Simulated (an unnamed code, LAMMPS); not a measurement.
# Amorphous Hg22Cd11S33 (66 atoms): a short ab initio trajectory, part 2 of 3

How do the atoms of amorphous Hg22Cd11S33 (66 atoms) move, and what local order do they keep?

unnamed code; Kohn-Sham DFT, PBE, PAW (set soft_2, large core), plane waves.

The cell: 22 Hg, 11 Cd and 33 S. The quench rate of 5 K/ps is orders of magnitude faster than experiment. The network of bonds at the start is that of the classical potential that made the cell. Only the Γ point is sampled, in a cell whose shortest periodic width is 12 Å. Spin–orbit coupling is left out.

So far: The starting structure; How the cell was made; Dynamics at 900 K.

## Step 3: Dynamics at 900 K (continued)

Rows from the run:

| time (fs) | T (K) | potential (meV/atom) | conserved (meV/atom) |
| --- | --- | --- | --- |
| 0.0 | 900 | 0.0 | 0.00 |
| 10.0 | 957 | -7.3 | -0.01 |
| 18.0 | 992 | -11.8 | -0.02 |
| 28.0 | 1003 | -13.7 | -0.02 |
| 36.0 | 994 | -13.1 | -0.01 |
| 46.0 | 997 | -14.4 | -0.01 |
| 54.0 | 1016 | -17.8 | -0.02 |
| 64.0 | 1045 | -23.1 | -0.03 |
| 72.0 | 1052 | -25.7 | -0.04 |
| 82.0 | 1008 | -22.8 | -0.05 |
| 90.0 | 953 | -18.0 | 0.01 |
| 100.0 | 991 | -26.0 | -0.04 |
| 108.0 | 1030 | -33.8 | -0.06 |
| 118.0 | 1006 | -34.7 | -0.04 |
| 126.0 | 949 | -30.5 | -0.04 |
| 136.0 | 860 | -22.6 | -0.02 |

Mean square displacement from the first frame to the last: Hg 0.18 Å², Cd 0.43 Å², S 0.33 Å².

Mean square displacement against time lag:

| time lag (fs) | Cd (Å²) | Hg (Å²) | S (Å²) |
| --- | --- | --- | --- |
| 2.0 | 1.2e-4 | 4.7e-5 | 2.8e-4 |
| 4.0 | 4.7e-4 | 1.9e-4 | 0.00113 |
| 6.0 | 0.00107 | 4.3e-4 | 0.00254 |
| 10.0 | 0.00297 | 0.00118 | 0.00700 |
| 12.0 | 0.00429 | 0.00170 | 0.0100 |
| 14.0 | 0.00584 | 0.00231 | 0.0136 |
| 18.0 | 0.00967 | 0.00381 | 0.0220 |
| 20.0 | 0.0119 | 0.00469 | 0.0269 |
| 24.0 | 0.0172 | 0.00673 | 0.0378 |
| 26.0 | 0.0202 | 0.00788 | 0.0437 |
| 28.0 | 0.0234 | 0.00912 | 0.0499 |
| 32.0 | 0.0305 | 0.0119 | 0.0629 |
| 34.0 | 0.0344 | 0.0133 | 0.0696 |
| 36.0 | 0.0386 | 0.0149 | 0.0765 |
| 40.0 | 0.0475 | 0.0183 | 0.0903 |
| 42.0 | 0.0522 | 0.0201 | 0.0972 |
| 46.0 | 0.0624 | 0.0240 | 0.111 |
| 48.0 | 0.0678 | 0.0261 | 0.118 |
| 50.0 | 0.0733 | 0.0282 | 0.124 |
| 54.0 | 0.0850 | 0.0327 | 0.137 |
| 56.0 | 0.0912 | 0.0350 | 0.144 |
| 58.0 | 0.0975 | 0.0374 | 0.150 |
| 62.0 | 0.111 | 0.0425 | 0.162 |
| 64.0 | 0.117 | 0.0451 | 0.167 |
| 68.0 | 0.132 | 0.0506 | 0.178 |

Over the second half of 136 fs the temperature averages 988 K, falling from about 1039 to 921 K (means over the first and last quarter of that half). The conserved energy stays within 0.080 meV/atom, peak to peak. From first frame to last Cd has the largest mean square displacement, 0.43 Å² at the end; the farthest move is 1.74 Å. The count of bonds goes from 119 in the first frame to 120 in the last, by one set of cutoffs: 5 pairs passed out of them and 6 came within. The run spans 0.14 ps, too short for its means to be equilibrium values.

## Step 4: Distances and neighbours late in the run

The g(r) is a mean over the second half; what follows it is taken at the last frame.

Density 6.28 g/cm³, 26.89 Å³ an atom.

Mean of 19 frames. Pair distribution functions g(r), in bins of 0.2 Å:

| r (Å) | total | S-S | S-Hg | S-Cd | Hg-Hg | Hg-Cd | Cd-Cd |
| --- | --- | --- | --- | --- | --- | --- | --- |
| 1.90 | 0.02 | 0.09 | 0.00 | 0.00 | 0.00 | 0.00 | 0.00 |
| 2.10 | 0.02 | 0.06 | 0.00 | 0.00 | 0.00 | 0.00 | 0.00 |
| 2.30 | 0.82 | 0.06 | 1.54 | 1.74 | 0.00 | 0.00 | 0.00 |
| 2.50 | 2.35 | 0.05 | 4.19 | 5.62 | 0.00 | 0.00 | 0.00 |
| 2.70 | 1.71 | 0.00 | 3.31 | 3.64 | 0.00 | 0.00 | 0.00 |
| 2.90 | 0.77 | 0.27 | 1.54 | 0.93 | 0.14 | 0.16 | 0.00 |
| 3.10 | 0.38 | 0.61 | 0.37 | 0.13 | 0.43 | 0.32 | 0.00 |
| 3.30 | 0.34 | 0.38 | 0.37 | 0.10 | 0.73 | 0.18 | 0.00 |
| 3.50 | 0.69 | 0.63 | 0.56 | 0.08 | 1.73 | 1.17 | 0.24 |
| 3.70 | 0.93 | 1.52 | 0.22 | 0.27 | 1.96 | 1.88 | 0.31 |
| 3.90 | 1.19 | 1.67 | 0.44 | 0.58 | 2.04 | 1.99 | 2.88 |
| 4.10 | 1.37 | 2.12 | 0.64 | 0.80 | 1.60 | 2.06 | 3.12 |
| 4.30 | 1.41 | 1.95 | 0.94 | 1.03 | 1.19 | 2.00 | 2.99 |
| 4.50 | 1.48 | 2.10 | 1.15 | 1.04 | 2.09 | 1.14 | 1.27 |
| 4.70 | 1.19 | 1.13 | 1.29 | 1.19 | 1.15 | 1.18 | 0.70 |
| 4.90 | 0.92 | 0.68 | 1.18 | 1.08 | 0.55 | 0.79 | 0.79 |
| 5.10 | 0.84 | 0.62 | 0.96 | 1.01 | 0.86 | 0.78 | 0.50 |
| 5.30 | 0.74 | 0.53 | 0.93 | 1.02 | 0.57 | 0.40 | 0.68 |
| 5.50 | 0.85 | 0.66 | 0.96 | 1.15 | 0.79 | 0.72 | 0.33 |
| 5.70 | 0.94 | 0.94 | 1.14 | 0.90 | 0.77 | 0.66 | 0.64 |
| 5.90 | 1.00 | 0.72 | 1.42 | 1.03 | 0.72 | 0.78 | 0.57 |

Bonds by pair of elements; cutoffs follow the first minimum of g(r), held within bounds set by covalent radii, and pairs that aren't listed don't count as bonded:

| pair A-B | cutoff (Å) | bonds | mean length (Å) | spread (Å) | shortest (Å) | B about A | A about B |
| --- | --- | --- | --- | --- | --- | --- | --- |
| S-Hg | 3.15 | 78 | 2.67 | 0.196 | 2.29 | 2.36 | 3.54 |
| S-Cd | 3.31 | 42 | 2.60 | 0.161 | 2.27 | 1.27 | 3.82 |

How many atoms have how many bonded neighbours:

| element | mean | 2 | 3 | 4 | 5 |
| --- | --- | --- | --- | --- | --- |
| Cd | 3.82 | 0 | 3 | 7 | 1 |
| Hg | 3.54 | 1 | 9 | 11 | 1 |
| S | 3.64 | 1 | 13 | 16 | 3 |

Bond angles (no mean is given where the spread exceeds 20°):

| angle | count | mean (°) | spread (°) |
| --- | --- | --- | --- |
| S-Hg-S | 104 | - | - |
| Hg-S-Hg | 76 | - | - |
| Cd-S-Hg | 70 | 108 | 18.3 |
| S-Cd-S | 61 | - | - |
| Cd-S-Cd | 20 | 110 | 11.4 |

Bond length by coordination (bonds to H left out):

| element | coordination | atoms | mean bond length (Å) |
| --- | --- | --- | --- |
| Cd | 3 | 3 | 2.53 |
| Cd | 4 | 7 | 2.61 |
| Cd | 5 | 1 | 2.65 |
| Hg | 2 | 1 | 2.84 |
| Hg | 3 | 9 | 2.59 |
| Hg | 4 | 11 | 2.69 |
| Hg | 5 | 1 | 2.82 |
| S | 2 | 1 | 2.85 |
| S | 3 | 13 | 2.57 |
| S | 4 | 16 | 2.65 |
| S | 5 | 3 | 2.79 |

Rings of the network by King's shortest-path rule, up to 12 atoms, one path for each pair of neighbours; H, halogens, alkali and alkaline-earth atoms are left out, and the last column divides by all other atoms, bonded or not:

| ring size (atoms) | rings | per network atom |
| --- | --- | --- |
| 4 | 10 | 0.152 |
| 6 | 48 | 0.727 |
| 8 | 52 | 0.788 |
| 10 | 2 | 0.03 |

First main peaks of g(r), for some of the pairs, lie near 2.6 Å (S-Hg), 2.5 Å (S-Cd) and 4.1 Å (Cd-Cd). Counting bonds as in the table, 64 % of Cd atoms have 4, 50 % of Hg atoms have 4 and 48 % of S atoms have 4 bonded neighbours. Rings of 8 atoms are the most common (46 % of those counted); sizes run from 4 to 10.

## Step 5: Single point at the last frame

The last frame is solved once more, with the analyses that the dynamics left out.

File input.yaml:

```yaml
crystal:
  lattice:
    - [12.1072, 0.0, 0.0]
    - [0.0, 12.1072, 0.0]
    - [0.0, 0.0, 12.1072]
  atoms:
    - { symbol: Hg, position: [0.47143, 0.24194, 0.83404] }
    - { symbol: Hg, position: [0.207, 0.88588, 0.58138] }
    - { symbol: Hg, position: [0.05933, 0.95125, 0.33086] }
    - { symbol: Hg, position: [0.83372, 0.84584, 0.00531] }
    - { symbol: Hg, position: [0.35281, 0.13596, 0.06108] }
    - { symbol: Hg, position: [0.02928, 0.49897, 0.14749] }
    - { symbol: Hg, position: [0.31004, 0.50528, 0.35427] }
    - { symbol: Hg, position: [0.05606, 0.04037, 0.97384] }
    - { symbol: Hg, position: [0.87766, 0.76645, 0.22542] }
    - { symbol: Hg, position: [0.19693, 0.47748, 0.64939] }
    - { symbol: Hg, position: [0.59769, 0.67733, 0.25548] }
    - { symbol: Hg, position: [0.58228, 0.01115, 0.0979] }
    - { symbol: Hg, position: [0.71195, 0.48734, 0.40488] }
    - { symbol: Hg, position: [0.91487, 0.65214, 0.58032] }
    - { symbol: Hg, position: [0.20213, 0.16312, 0.55811] }
    - { symbol: Hg, position: [0.40921, 0.00267, 0.3313] }
    - { symbol: Hg, position: [0.91693, 0.01198, 0.685] }
    - { symbol: Hg, position: [0.8258, 0.18182, 0.16122] }
    - { symbol: Hg, position: [0.18578, 0.22662, 0.28653] }
    - { symbol: Hg, position: [0.557, 0.24031, 0.46916] }
    - { symbol: Hg, position: [0.76165, 0.52479, 0.01387] }
    - { symbol: Hg, position: [0.2421, 0.76778, 0.1527] }
    - { symbol: Cd, position: [0.90204, 0.2637, 0.44384] }
    - { symbol: Cd, position: [0.70323, 0.49267, 0.70991] }
    - { symbol: Cd, position: [0.12958, 0.73968, 0.88244] }
    - { symbol: Cd, position: [0.44382, 0.74278, 0.51636] }
    - { symbol: Cd, position: [0.73479, 0.94183, 0.44687] }
    - { symbol: Cd, position: [0.33738, 0.91545, 0.77967] }
    - { symbol: Cd, position: [0.64954, 0.82819, 0.78281] }
    - { symbol: Cd, position: [0.56823, 0.37582, 0.19087] }
    - { symbol: Cd, position: [0.89355, 0.26472, 0.85515] }
    - { symbol: Cd, position: [0.17907, 0.39018, 0.92042] }
    - { symbol: Cd, position: [0.44444, 0.60193, 0.90252] }
    - { symbol: S, position: [0.63598, 0.23067, 0.03723] }
    - { symbol: S, position: [0.36581, 0.15552, 0.46097] }
    - { symbol: S, position: [0.80586, 0.82846, 0.61867] }
    - { symbol: S, position: [0.69112, 0.88374, 0.24951] }
    - { symbol: S, position: [0.33497, 0.30385, 0.17888] }
    - { symbol: S, position: [0.07161, 0.35552, 0.57852] }
    - { symbol: S, position: [0.31219, 0.75807, 0.93767] }
    - { symbol: S, position: [0.16526, 0.02955, 0.74268] }
    - { symbol: S, position: [0.51357, 0.43706, 0.38775] }
    - { symbol: S, position: [0.42928, 0.06845, 0.90233] }
    - { symbol: S, position: [0.34513, 0.41135, 0.81884] }
    - { symbol: S, position: [0.56765, 0.64829, 0.72149] }
    - { symbol: S, position: [0.10712, 0.6804, 0.68114] }
    - { symbol: S, position: [0.72925, 0.15502, 0.37854] }
    - { symbol: S, position: [0.07386, 0.21398, 0.85221] }
    - { symbol: S, position: [0.42467, 0.79271, 0.31191] }
    - { symbol: S, position: [0.48976, 0.90162, 0.63606] }
    - { symbol: S, position: [0.72661, 0.1434, 0.78648] }
    - { symbol: S, position: [0.97765, 0.88391, 0.85386] }
    - { symbol: S, position: [0.85021, 0.46832, 0.84676] }
    - { symbol: S, position: [0.68649, 0.94994, 0.92808] }
    - { symbol: S, position: [0.93881, 0.01412, 0.15619] }
    - { symbol: S, position: [0.85575, 0.44954, 0.55869] }
    - { symbol: S, position: [0.99649, 0.08168, 0.50058] }
    - { symbol: S, position: [0.61837, 0.29407, 0.68158] }
    - { symbol: S, position: [0.79857, 0.56451, 0.21498] }
    - { symbol: S, position: [0.02414, 0.76031, 0.39115] }
    - { symbol: S, position: [0.55712, 0.54041, 0.08006] }
    - { symbol: S, position: [0.0592, 0.5506, 0.96124] }
    - { symbol: S, position: [0.97811, 0.32645, 0.26029] }
    - { symbol: S, position: [0.16241, 0.60791, 0.27064] }
    - { symbol: S, position: [0.23857, 0.00189, 0.19927] }
    - { symbol: S, position: [0.37694, 0.55755, 0.56322] }
kpoints:
  mp_grid: { grid: [1, 1, 1] }
hamiltonian:
  xc: pbe
  pseudopotentials: { kind: paw, core: large }
scf:
  occupations: { method: fermi_dirac, width: 0.025 }
output:
  forces: true
  stress: true
  populations: true
  dos:
    method: { smearing: { sigma: 0.08 } }
    de: 0.1
    projected: { site_lists: { Cd: [Cd], Hg: [Hg], S: [S] } }
  eigenvalues: true
  write_density: true
  write_potential: true
  volumetric_format: npy
  elf: true
```

Started as:

```sh
> dft run input.yaml --threads 4 --pin off --max-ram 8192MiB --backend cpu --events-out ev --progress --plain --runs-dir out
```

Numbers of over 12 decimals in the logs are rounded to 6 here.

Log:

```text
[...]
Crystal: 66 atoms, lattice volume = 1774.725 Å³
Basis set: ecut = 420 eV, 34697 PW (Γ), exchange–correlation on 162×162×162 points (8 copies of the dense FFT grid, shifted against one another)
Bands: 410, of which v1, the nominal top of the filled ones, is band 341 counted from 1 (340 counted from 0)
Symmetry: 1 space group operations
[...]
k-points: 1
[...]
SCF iter   1: F=—  HF=-362776.623675 eV  |F-HF|=—  |Δ(HF+E_count)|=         —  Δρ=3.62e-2  dr2=6.88e1  ethr=3.10e-3  ⟨swp⟩=6.0  Hψ=1671  notcnv=0  defer=20
[...]
SCF iter  14: F=-362761.003504 eV  HF=-362761.003504 eV  |F-HF|=1.79e-8  |Δ(HF+E_count)|=   7.28e-9  Δρ=1.15e-6  dr2=3.64e-8  ethr=1.47e-11  ⟨swp⟩=16.0  Hψ=3183  notcnv=0
SCF 1 converged in 14 iterations: F = -362761.003504 eV  dr2 = 3.64e-8
[...]
SCF converged after 14 iterations
Free energy (F): -362761.003504 eV
[...]
Internal energy: -362760.994136 eV  (E = F + TS)
E sigma→0 (E₀):  -362760.998820 eV
Entropy (-TS):   -0.009368 eV (-0.142 meV/atom)
Fermi energy:    6.306708 eV
[...]
--- Forces (eV/Å), atoms counted from 1 ---
  atom   1  Hg     0.29508174     1.44219912    -0.95868647
  atom   2  Hg    -0.73649191    -0.59755275     0.14970982
  atom   3  Hg    -0.00488622     0.49635909     0.21148879
  atom   4  Hg     0.86595738    -0.36671590     0.56560827
  atom   5  Hg    -0.62836768     0.99505718     1.29467282
  atom   6  Hg    -0.06906771    -0.50463455     0.65727558
  atom   7  Hg     0.29019348     0.34873916     0.70959097
  atom   8  Hg    -0.34949700     0.29602077     0.38526271
  atom   9  Hg     0.47158903     0.03102192     0.52384204
  atom  10  Hg     0.97323936     1.47238684     0.10858063
  atom  11  Hg    -0.20564067     0.29149274    -0.60928735
  atom  12  Hg     0.28755985     0.58210333     0.39540241
  atom  13  Hg     0.66932086    -0.02888771     0.62042892
  atom  14  Hg     0.55516698     0.23620571     0.13843916
[...]
atom  65  S     -0.60220325    -0.50396887    -0.14177079
  atom  66  S     -0.47004985    -0.53977821    -0.56995152
  max |Σ_I F_I| component: 3.85e-5 eV/Å
--- Stress (GPa, compression-positive) ---
        2.089110       0.473731      -0.172795
        0.473731       0.198993       0.552652
       -0.172795       0.552652       0.334754
  P = ⅓ Tr σ = 0.8743 GPa (8.743 kbar)
--- Band table (eV) ---
[...]
--- Löwdin populations: 66 sites ---
  site symbol       q [e]
     0     Hg     10.9128
     1     Hg     11.3453
     2     Hg     10.9739
[...]
65      S      6.8600
  spilling = 0.009169 (of n_electrons = 682.000000)
```

Run time: 37 s. Hardware: 4 threads of Arm Neoverse V2, shared host; peak memory 2.3 GiB; 2.4 min of CPU time.

Numbers from this run:

```
free energy                                      : -362761.0035 eV
free energy per atom                             : -5496.3788 eV/atom
SCF cycles                                       : 14
pressure                                         : 0.8743 GPa
r.m.s. force component                           : 0.6543 eV/Å
longest force                                    : 2.476 eV/Å
Fermi energy                                     : 6.307 eV
gap (highest filled to lowest empty level) : 0.202 eV
spilling of the projection                       : 0.009169
```

Neighbours are counted within 3.15 Å (S-Hg), 3.31 Å (S-Cd), the cutoffs taken from the dynamics.

Length of the force by element and coordination:

| element | coordination | atoms | mean length of the force (eV/Å) | spread | least | most |
| --- | --- | --- | --- | --- | --- | --- |
| Cd | all | 11 | 1.08 | 0.671 | 0.392 | 2.48 |
| Cd | 3 | 3 | 1.19 | 0.914 | 0.450 | 2.48 |
| Cd | 4 | 7 | 1.14 | 0.524 | 0.499 | 1.80 |
| Cd | 5 | 1 | 0.392 | 0 | 0.392 | 0.392 |
| Hg | all | 22 | 0.929 | 0.520 | 0.363 | 2.42 |
| Hg | 2 | 1 | 0.960 | 0 | 0.960 | 0.960 |
| Hg | 3 | 9 | 0.996 | 0.449 | 0.466 | 1.76 |
| Hg | 4 | 11 | 0.922 | 0.586 | 0.429 | 2.42 |
| Hg | 5 | 1 | 0.363 | 0 | 0.363 | 0.363 |
| S | all | 33 | 0.997 | 0.527 | 0.221 | 2.16 |
| S | 2 | 1 | 1.20 | 0 | 1.20 | 1.20 |
| S | 3 | 13 | 1.09 | 0.619 | 0.271 | 2.16 |
| S | 4 | 16 | 0.932 | 0.488 | 0.221 | 1.78 |
| S | 5 | 3 | 0.888 | 0.209 | 0.689 | 1.18 |

Löwdin charges by element and coordination (they lack the spilled electrons, 0.095 e an atom on average):

| element | coordination | atoms | mean charge (e) | spread | least | most |
| --- | --- | --- | --- | --- | --- | --- |
| Cd | all | 11 | 1.21 | 0.0312 | 1.15 | 1.26 |
| Cd | 3 | 3 | 1.18 | 0.0238 | 1.15 | 1.20 |
| Cd | 4 | 7 | 1.21 | 0.0257 | 1.17 | 1.26 |
| Cd | 5 | 1 | 1.25 | 0 | 1.25 | 1.25 |
| Hg | all | 22 | 0.969 | 0.0923 | 0.655 | 1.09 |
| Hg | 2 | 1 | 0.655 | 0 | 0.655 | 0.655 |
| Hg | 3 | 9 | 0.961 | 0.0662 | 0.882 | 1.09 |
| Hg | 4 | 11 | 1.00 | 0.0579 | 0.888 | 1.08 |
| Hg | 5 | 1 | 0.992 | 0 | 0.992 | 0.992 |
| S | all | 33 | -0.859 | 0.110 | -1.01 | -0.451 |
| S | 2 | 1 | -0.451 | 0 | -0.451 | -0.451 |
| S | 3 | 13 | -0.833 | 0.0939 | -1.01 | -0.618 |
| S | 4 | 16 | -0.904 | 0.0604 | -0.989 | -0.791 |
| S | 5 | 3 | -0.866 | 0.0826 | -0.945 | -0.752 |

(Part 2 of 3 ends here.)

[Logs are printed without paths, hosts, clocks, repeated set-up lines and the standing remarks that a program may print on its own settings, such as how far it seeks lower states.]

[Hosts, paths, dates, database ids (printed as entryN), source tags and the programs' standing remarks are cut or masked in the printed files.]
